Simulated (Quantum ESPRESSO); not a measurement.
# AlN (6H polytype, cell built by hand): band edges, effective masses and transport, part 3 of 6

How do electrons and holes move in AlN (6H polytype, cell built by hand)? Find the band edges, their curvature and the transport coefficients against doping.

Quantum ESPRESSO 7.5; DFT PBEsol, scalar-relativistic, plane waves, GBRV ultrasoft pseudopotentials.

So far, gap on the ground-state mesh (eV): step 2 (a first look on a coarse mesh) 3.67; step 3 (relaxing the structure) 3.80. The relaxed cell has a = 3.102, c = 15.116 Å (conventional setting).

## 4. Ground state

The self-consistent density of the unstrained cell, on which its band runs build.

File scf.in:

```
 &control
    calculation='scf',
    prefix='x',
    outdir='./tmp',
    pseudo_dir='./pseudo',
    tprnfor=.true.,
    tstress=.true.,
 /
 &system
    ibrav=0,
    nat=12,
    ntyp=2,
    ecutwfc=45.0,
    ecutrho=270.0,
    occupations='fixed',
    nbnd=26,
 /
 &electrons
    conv_thr=1.0d-12,
    mixing_beta=0.7,
    electron_maxstep=100,
 /
ATOMIC_SPECIES
 Al     26.9815  Al.upf
 N      14.0070  N.upf
CELL_PARAMETERS angstrom
     3.101973271    0.000000000    0.000000000
    -1.550986636    2.686387654    0.000000000
     0.000000000    0.000000000   15.116154036
ATOMIC_POSITIONS crystal
 Al     0.000000000   0.000000000   0.000127039
 Al     0.333333333   0.666666667   0.165897455
 Al     0.666666667   0.333333333   0.333041450
 Al     0.000000000   0.000000000   0.500127039
 Al     0.666666667   0.333333333   0.665897455
 Al     0.333333333   0.666666667   0.833041450
 N      0.000000000   0.000000000   0.125305106
 N      0.333333333   0.666666667   0.291759896
 N      0.666666667   0.333333333   0.458869054
 N      0.000000000   0.000000000   0.625305106
 N      0.666666667   0.333333333   0.791759896
 N      0.333333333   0.666666667   0.958869054
K_POINTS automatic
 9 9 2 0 0 0
```

Command:

```console
$ OMP_NUM_THREADS=1 mpirun -n 4 pw.x -nk 4 -in scf.in > scf.out
```

The program printed:

```text
[banner, memory and clock lines left out]
Program PWSCF v.7.5

     Message from routine setup:
     using ibrav=0 with symmetry is DISCOURAGED, use correct ibrav instead

     G-vector sticks info

     bravais-lattice index     =            0
     lattice parameter (alat)  =       5.8619  a.u.
     unit-cell volume          =     850.0503 (a.u.)^3
     number of atoms/cell      =           12
     number of atomic types    =            2
     number of electrons       =        48.00
     number of Kohn-Sham states=           26
     kinetic-energy cutoff     =      45.0000  Ry
     charge density cutoff     =     270.0000  Ry
     scf convergence threshold =      1.0E-12
     mixing beta               =       0.7000
     number of iterations used =            8  plain     mixing
     Exchange-correlation= SLA  PW   PSX  PSC
                           (   1   4  10   8   0   0   0)

     celldm(1)=   5.861880  celldm(2)=   0.000000  celldm(3)=   0.000000
     celldm(4)=   0.000000  celldm(5)=   0.000000  celldm(6)=   0.000000

     crystal axes: (cart. coord. in units of alat)
               a(1) = (   1.000000   0.000000   0.000000 )
               a(2) = (  -0.500000   0.866025   0.000000 )
               a(3) = (   0.000000   0.000000   4.873077 )

     reciprocal axes: (cart. coord. in units 2 pi/alat)
               b(1) = (  1.000000  0.577350 -0.000000 )
               b(2) = (  0.000000  1.154701  0.000000 )
               b(3) = (  0.000000 -0.000000  0.205209 )

     PseudoPot. # 1 for Al read from file:
     ./pseudo/Al.upf
     Pseudo is Ultrasoft + core correction, Zval =  3.0
     Using radial grid of  893 points,  3 beta functions with:
                l(1) =   0
                l(2) =   1
                l(3) =   2
     Q(r) pseudized with  8 coefficients,  rinner =    0.900   0.900   0.900
                                                       0.900   0.900

     PseudoPot. # 2 for N  read from file:
     ./pseudo/N.upf
     Pseudo is Ultrasoft + core correction, Zval =  5.0
     Using radial grid of  729 points,  4 beta functions with:
                l(1) =   0
                l(2) =   0
                l(3) =   1
                l(4) =   1
     Q(r) pseudized with  8 coefficients,  rinner =    0.900   0.900   0.900

     atomic species   valence    mass     pseudopotential
     Al                3.00    26.98150     Al( 1.00)
     N                 5.00    14.00700     N ( 1.00)

     12 Sym. Ops. (no inversion) found ( 6 have fractional translation)

   Cartesian axes

     site n.     atom                  positions (alat units)
         1        Al     tau(   1) = (   0.0000000   0.0000000   0.0006191  )
         2        Al     tau(   2) = (  -0.0000000   0.5773503   0.8084310  )
         3        Al     tau(   3) = (   0.5000000   0.2886751   1.6229366  )
         4        Al     tau(   4) = (   0.0000000   0.0000000   2.4371575  )
         5        Al     tau(   5) = (   0.5000000   0.2886751   3.2449695  )
         6        Al     tau(   6) = (  -0.0000000   0.5773503   4.0594750  )
         7        N      tau(   7) = (   0.0000000   0.0000000   0.6106214  )
         8        N      tau(   8) = (  -0.0000000   0.5773503   1.4217684  )
         9        N      tau(   9) = (   0.5000000   0.2886751   2.2361041  )
        10        N      tau(  10) = (   0.0000000   0.0000000   3.0471598  )
        11        N      tau(  11) = (   0.5000000   0.2886751   3.8583068  )
        12        N      tau(  12) = (  -0.0000000   0.5773503   4.6726426  )

     number of k points=    24
                       cart. coord. in units 2pi/alat
        k(    1) = (   0.0000000   0.0000000   0.0000000), wk =   0.0123457
        k(    2) = (   0.0000000   0.0000000  -0.1026046), wk =   0.0123457
        k(    3) = (   0.0000000   0.1283001   0.0000000), wk =   0.0740741
        k(    4) = (   0.0000000   0.1283001  -0.1026046), wk =   0.0740741
        k(    5) = (   0.0000000   0.2566001   0.0000000), wk =   0.0740741
        k(    6) = (   0.0000000   0.2566001  -0.1026046), wk =   0.0740741
        k(    7) = (   0.0000000   0.3849002   0.0000000), wk =   0.0740741
        k(    8) = (   0.0000000   0.3849002  -0.1026046), wk =   0.0740741
        k(    9) = (   0.0000000   0.5132002   0.0000000), wk =   0.0740741
        k(   10) = (   0.0000000   0.5132002  -0.1026046), wk =   0.0740741
        k(   11) = (   0.1111111   0.1924501   0.0000000), wk =   0.0740741
        k(   12) = (   0.1111111   0.1924501  -0.1026046), wk =   0.0740741
        k(   13) = (   0.1111111   0.3207501   0.0000000), wk =   0.1481481
        k(   14) = (   0.1111111   0.3207501  -0.1026046), wk =   0.1481481
        k(   15) = (   0.1111111   0.4490502   0.0000000), wk =   0.1481481
        k(   16) = (   0.1111111   0.4490502  -0.1026046), wk =   0.1481481
        k(   17) = (   0.1111111   0.5773503   0.0000000), wk =   0.0740741
        k(   18) = (   0.1111111   0.5773503  -0.1026046), wk =   0.0740741
        k(   19) = (   0.2222222   0.3849002   0.0000000), wk =   0.0740741
        k(   20) = (   0.2222222   0.3849002  -0.1026046), wk =   0.0740741
        k(   21) = (   0.2222222   0.5132002   0.0000000), wk =   0.1481481
        k(   22) = (   0.2222222   0.5132002  -0.1026046), wk =   0.1481481
        k(   23) = (   0.3333333   0.5773503   0.0000000), wk =   0.0246914
        k(   24) = (   0.3333333   0.5773503  -0.1026046), wk =   0.0246914

     Dense  grid:    63845 G-vectors     FFT dimensions: (  32,  32, 150)

     Smooth grid:    34693 G-vectors     FFT dimensions: (  25,  25, 128)

     Initial potential from superposition of free atoms

     starting charge      47.9858, renormalised to      48.0000
     Starting wfcs are   48 randomized atomic wfcs

     per-process dynamical memory:    55.9 Mb

     Self-consistent Calculation

     iteration #  1     ecut=    45.00 Ry     beta= 0.70
     Davidson diagonalization with overlap
     ethr =  1.00E-02,  avg # of iterations =  2.3

     total energy              =    -160.34037484 Ry
     estimated scf accuracy    <       3.45626178 Ry

     iteration #  2     ecut=    45.00 Ry     beta= 0.70
     Davidson diagonalization with overlap
     ethr =  7.20E-03,  avg # of iterations =  2.1

     total energy              =    -161.50928185 Ry
     estimated scf accuracy    <       2.18279706 Ry

     iteration #  3     ecut=    45.00 Ry     beta= 0.70
     Davidson diagonalization with overlap
     ethr =  4.55E-03,  avg # of iterations =  2.0

     total energy              =    -161.79259394 Ry
     estimated scf accuracy    <       0.03861228 Ry

[...]
estimated scf accuracy    <       0.00000002 Ry

     iteration # 12     ecut=    45.00 Ry     beta= 0.70
     Davidson diagonalization with overlap
     ethr =  4.66E-11,  avg # of iterations =  4.9

     total energy              =    -161.81552711 Ry
     estimated scf accuracy    <       0.00000021 Ry

     iteration # 13     ecut=    45.00 Ry     beta= 0.70
     Davidson diagonalization with overlap
     ethr =  4.66E-11,  avg # of iterations =  3.2

     total energy              =    -161.81552713 Ry
     estimated scf accuracy    <          9.6E-09 Ry

     iteration # 14     ecut=    45.00 Ry     beta= 0.70
     Davidson diagonalization with overlap
     ethr =  2.00E-11,  avg # of iterations =  2.5

     total energy              =    -161.81552714 Ry
     estimated scf accuracy    <          1.2E-09 Ry

     iteration # 15     ecut=    45.00 Ry     beta= 0.70
     Davidson diagonalization with overlap
     ethr =  2.57E-12,  avg # of iterations =  2.0

     total energy              =    -161.81552714 Ry
     estimated scf accuracy    <          2.8E-10 Ry

     iteration # 16     ecut=    45.00 Ry     beta= 0.70
     Davidson diagonalization with overlap
     ethr =  5.82E-13,  avg # of iterations =  2.0

     total energy              =    -161.81552714 Ry
     estimated scf accuracy    <          7.0E-11 Ry

     iteration # 17     ecut=    45.00 Ry     beta= 0.70
     Davidson diagonalization with overlap
     ethr =  1.46E-13,  avg # of iterations =  2.2

     total energy              =    -161.81552714 Ry
     estimated scf accuracy    <          3.7E-12 Ry

     iteration # 18     ecut=    45.00 Ry     beta= 0.70
     Davidson diagonalization with overlap
     ethr =  1.00E-13,  avg # of iterations =  1.0

     End of self-consistent calculation

          k = 0.0000 0.0000 0.0000 (  4345 PWs)   bands (ev):

    -8.1945  -7.8206  -7.7537  -6.7880  -6.7530  -6.0760   0.8572   2.1683
     2.2392   4.9210   4.9870   6.2260   6.2260   6.3156   6.3156   6.4023
     6.4023   6.6254   6.6254   6.6504   6.6504   6.7857   6.7857   6.8436
    10.8879  12.2513

          k = 0.0000 0.0000-0.1026 (  4368 PWs)   bands (ev):

    -8.0908  -8.0908  -7.3209  -7.3209  -6.2819  -6.2819   1.2290   1.2290
     3.5215   3.5215   6.2401   6.2401   6.2570   6.2570   6.2570   6.2570
     6.5002   6.5002   6.5002   6.5002   6.7455   6.7455   6.7455   6.7455
    11.3793  11.3793

          k = 0.0000 0.1283 0.0000 (  4335 PWs)   bands (ev):

    -8.0336  -7.6686  -7.6013  -6.6650  -6.6294  -5.9820   1.0490   2.2625
     2.3350   4.6815   4.7506   5.5345   5.7441   5.8284   5.9897   6.0086
     6.1477   6.2214   6.2754   6.3669   6.5444   6.5737   6.7601   6.7846
    11.6014  12.6411

          k = 0.0000 0.1283-0.1026 (  4336 PWs)   bands (ev):

    -7.9321  -7.9321  -7.1804  -7.1804  -6.1780  -6.1780   1.3952   1.3952
     3.4944   3.4944   5.5569   5.5569   5.6728   5.6728   6.0528   6.0528
     6.0950   6.0950   6.3698   6.3698   6.5824   6.5824   6.7054   6.7054
    11.9477  11.9477

          k = 0.0000 0.2566 0.0000 (  4327 PWs)   bands (ev):

    -7.5759  -7.2411  -7.1725  -6.3341  -6.2969  -5.7433   1.6046   2.3872
     2.4700   3.6457   3.7355   4.1339   4.5640   4.7963   4.9080   5.5772
     5.7803   5.8431   5.9024   6.0073   6.3142   6.3479   6.6041   6.6230
    12.6904  12.8160

          k = 0.0000 0.2566-0.1026 (  4326 PWs)   bands (ev):

    -7.4817  -7.4817  -6.7917  -6.7917  -5.9087  -5.9087   1.8432   1.8432
[...]
12.7467  12.7467

          k = 0.0000 0.3849 0.0000 (  4341 PWs)   bands (ev):

[...]
11.5265  11.7811

          k = 0.0000 0.3849-0.1026 (  4334 PWs)   bands (ev):

[...]
11.6444  11.6444

          k = 0.0000 0.5132 0.0000 (  4346 PWs)   bands (ev):

[...]
10.6411  11.0726

          k = 0.0000 0.5132-0.1026 (  4334 PWs)   bands (ev):

[...]
10.8108  10.8108

          k = 0.1111 0.1925 0.0000 (  4309 PWs)   bands (ev):

[...]
12.5284  13.0313

          k = 0.1111 0.1925-0.1026 (  4328 PWs)   bands (ev):

[...]
12.6863  12.6863

          k = 0.1111 0.3208 0.0000 (  4339 PWs)   bands (ev):

[...]
12.5469  12.7075

          k = 0.1111 0.3208-0.1026 (  4328 PWs)   bands (ev):

[...]
12.6279  12.6279

          k = 0.1111 0.4491 0.0000 (  4333 PWs)   bands (ev):

[...]
11.4165  11.8125

          k = 0.1111 0.4491-0.1026 (  4350 PWs)   bands (ev):

[...]
11.5839  11.5839

          k = 0.1111 0.5774 0.0000 (  4336 PWs)   bands (ev):

[...]
10.9634  11.4682

          k = 0.1111 0.5774-0.1026 (  4336 PWs)   bands (ev):

[...]
11.1682  11.1682

          k = 0.2222 0.3849 0.0000 (  4348 PWs)   bands (ev):

[...]
12.5650  12.7579

          k = 0.2222 0.3849-0.1026 (  4320 PWs)   bands (ev):

[...]
12.6700  12.6700

          k = 0.2222 0.5132 0.0000 (  4313 PWs)   bands (ev):

[...]
11.9076  12.3638

          k = 0.2222 0.5132-0.1026 (  4314 PWs)   bands (ev):

[...]
2.1596   2.1596   2.4782   2.4782   3.4613   3.4613   3.8311   3.8311
     4.4084   4.4084   4.7957   4.7957   5.5481   5.5481   5.9114   5.9114
    12.1249  12.1249

          k = 0.3333 0.5774 0.0000 (  4314 PWs)   bands (ev):

    -5.6629  -5.6629  -5.5886  -5.5878  -5.5613  -5.5613   2.0659   2.0675
     2.0675   2.3998   2.5985   2.5985   2.7779   2.7779   3.0479   3.8050
     3.9203   3.9203   4.9426   4.9426   5.1218   5.6855   5.7977   5.7977
    12.4482  12.4482

          k = 0.3333 0.5774-0.1026 (  4320 PWs)   bands (ev):

    -5.6629  -5.6629  -5.5882  -5.5882  -5.5613  -5.5613   2.1362   2.1362
     2.1937   2.1937   2.3507   2.3507   3.0876   3.0876   3.4293   3.4293
     3.7002   3.7002   5.1175   5.1175   5.4383   5.4383   5.7090   5.7090
    12.4852  12.4852

     highest occupied, lowest unoccupied level (ev):     6.8436   10.6411

!    total energy              =    -161.81552714 Ry
     estimated scf accuracy    <          1.5E-13 Ry

     The total energy is the sum of the following terms:
     one-electron contribution =      -6.37000766 Ry
     hartree contribution      =      33.66083085 Ry
     xc contribution           =     -58.70135784 Ry
     ewald contribution        =    -130.40499250 Ry

     convergence has been achieved in  18 iterations

     Forces acting on atoms (cartesian axes, Ry/au):

     atom    1 type  1   force =     0.00000000    0.00000000   -0.00000980
     atom    2 type  1   force =     0.00000000    0.00000000    0.00001350
     atom    3 type  1   force =     0.00000000    0.00000000    0.00000040
     atom    4 type  1   force =     0.00000000    0.00000000   -0.00000980
     atom    5 type  1   force =     0.00000000    0.00000000    0.00001350
     atom    6 type  1   force =    -0.00000000   -0.00000000    0.00000040
     atom    7 type  2   force =     0.00000000    0.00000000   -0.00001217
     atom    8 type  2   force =    -0.00000000    0.00000000    0.00000175
     atom    9 type  2   force =     0.00000000   -0.00000000    0.00000632
     atom   10 type  2   force =     0.00000000   -0.00000000   -0.00001217
     atom   11 type  2   force =     0.00000000    0.00000000    0.00000175
     atom   12 type  2   force =     0.00000000    0.00000000    0.00000632

     Total force =     0.000031     Total SCF correction =     0.000001

     Computing stress (Cartesian axis) and pressure

          total   stress  (Ry/bohr**3)                   (kbar)     P=        0.11
   0.00000059   0.00000000   0.00000000            0.09        0.00        0.00
   0.00000000   0.00000059   0.00000000            0.00        0.09        0.00
   0.00000000   0.00000000   0.00000105            0.00        0.00        0.15

     XML data file, charge density, pseudopotentials, collected wavefunctions
```

It took 24 s on 4 MPI ranks of Arm Neoverse V1, shared host; peak memory 0.11 GiB.

At this level the gap is 3.80 eV on the k-mesh of the self-consistent run, which can miss the band edges.

[end of part 3 of 6]

[Launcher and loader lines and one remark on files are left out of these logs.]

[Logs are printed without paths, hosts, clocks, repeated set-up lines and the standing remarks that a program may print on its own settings, such as how far it seeks lower states.]

[Hosts, paths, dates, database ids (printed as entryN), source tags and the programs' standing remarks are cut or masked in the printed files.]
